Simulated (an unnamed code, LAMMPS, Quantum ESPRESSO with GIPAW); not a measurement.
# From local structure to NMR parameters in Si7Y4Al4O26

The model is an yttrium aluminosilicate glass of 41 atoms, Si7Y4Al4O26, relaxed by DFT.

```
Si Y Al O
1.0
     8.36257    0.04753    0.34696
     0.04753    8.29079   -0.02485
     0.34696   -0.02485    8.25255
Si Y Al O
7 4 4 26
Direct
  0.06948 0.53563 0.08561
  0.02047 0.55544 0.73473
  0.82571 0.99474 0.12421
  0.47608 0.81993 0.70110
  0.88220 0.07138 0.74953
  0.02788 0.81251 0.52124
  0.77809 0.34973 0.22861
  0.15439 0.92480 0.93330
  0.69329 0.59061 0.51407
  0.66378 0.64288 0.01515
  0.51658 0.17248 0.93778
  0.08399 0.36917 0.40284
  0.18888 0.03437 0.27592
  0.24619 0.15151 0.63370
  0.35798 0.46839 0.81194
  0.93248 0.66434 0.44840
  0.49019 0.44538 0.96514
  0.90733 0.96337 0.58270
  0.63351 0.47823 0.27522
  0.33353 0.96216 0.70214
  0.16597 0.44406 0.21695
  0.42224 0.62534 0.68281
  0.72830 0.18552 0.76599
  0.37811 0.27387 0.73101
  0.18137 0.86880 0.40643
  0.71954 0.84449 0.18104
  0.61036 0.82958 0.55250
  0.88621 0.45590 0.08595
  0.06770 0.13534 0.76861
  0.00198 0.03990 0.18052
  0.87041 0.95855 0.92185
  0.14049 0.49219 0.88827
  0.07152 0.72656 0.07878
  0.82772 0.56414 0.77697
  0.87831 0.32416 0.38578
  0.72128 0.17599 0.14304
  0.31325 0.05179 0.09285
  0.10483 0.43412 0.60017
  0.08694 0.74211 0.70189
  0.20637 0.18879 0.42653
  0.52994 0.83557 0.88744
```

Atoms are numbered through the whole cell, in this order.

```
atom  surroundings                                   further  mean bond (Å)  bridge angle (°)
Al12         Al[4]  next 2 Al, 3 Si (an anion bridges three)          1.773               131
Al13         Al[4]  next 2 Al, 2 Si (an anion bridges three)          1.781               144
Al14         Al[4]  next 3 Al, 2 Si (an anion bridges three)          1.794               140
Al15         Al[4]  next 1 Al, 3 Si (an anion bridges three)          1.784               135
```

**Question.** What NMR parameters does DFT with PBE give for these sites (GIPAW shieldings, PAW field gradients)?

Reference lines, from the same functional and files: 27Al: δ = (560.1 − σ) / 0.902, zero at aqueous Al3+, fitted to 7 measured sites in Al2O3, Al2PO4(OH)3, Al2SiO5, AlOOH, AlPO4 and Na2Al2B2O7, with a scatter of 4.0 ppm (standard error over the points kept). Those crystals were relaxed in atoms and cell by the unnamed code on the PAW set used for this model (soft_1). The σ that goes into the line is σ_iso plus the shape term of a spherical sample, 6.9 ppm here.

σ_iso holds no macroscopic shape term. C_Q is for 27Al.

```
atom  σ_iso (ppm)  span (ppm)  δ_iso (ppm)  C_Q (MHz)   η_Q
Al12        496.6        53.4         62.6     -10.78  0.75
Al13        493.6        75.5         65.9     -11.86  0.68
Al14        503.1        73.4         55.4       9.68  0.81
Al15        490.1        39.0         69.8       8.91  0.79
```

A cell this small, quenched at 100 K/ps, samples local units but gives no reliable shares of them. Strain and the lack of motion tend to raise the couplings of tetrahedral and modifier sites above measured ones. The swapped cations sit on sites inherited from the quenched model, so the network has not adjusted to them beyond a local relaxation. Non-bridging oxygen on aluminium is rare in real glasses unless modifiers are in large excess, and a fast quench makes more of it. In tests on four oxide crystals this set-up gave field gradients 4 to 9 % above those of a second PAW code at oxygen, and 6 % below at Al in corundum. The response used a single k-point, (¼, ¼, ¼). In tests on three oxide cells of about 25 atoms that left errors of 1 to 3.5 ppm on Si and Al, under 1 ppm on B, Li and H and 5 to 12 ppm on O (r.m.s., against a shifted 2×2×2 mesh); other nuclei were not tested. Spans missed by up to 10 ppm on Si and Al and by tens of ppm on O, so none are given for anions. The reference line of 27Al has a scatter of 4.0 ppm.

Measured cost (PBE, Y4Al4Si7O26, 41 atoms), on shared hosts:

| program | run | k-mesh | cutoff | hardware | wall time |
| --- | --- | --- | --- | --- | --- |
| unnamed code | SCF and fields at the nuclei | 2×2×2 | 420 eV | 4 threads of Arm Neoverse V1 | 30 s |

Each time is that of one step. Some steps read the files of earlier runs, which need not all be listed here.

[Logs are printed without paths, hosts, clocks, repeated set-up lines and the standing remarks that a program may print on its own settings, such as how far it seeks lower states.]

[Hosts, paths, dates, database ids (printed as entryN), source tags and the programs' standing remarks are cut or masked in the printed files.]

[Where a shifted k mesh is named, it is that of the shielding runs; field gradients and relaxations by the unnamed code can have run on the unshifted mesh.]

[This study's Quantum ESPRESSO runs used a patched development version (8.0dev).]
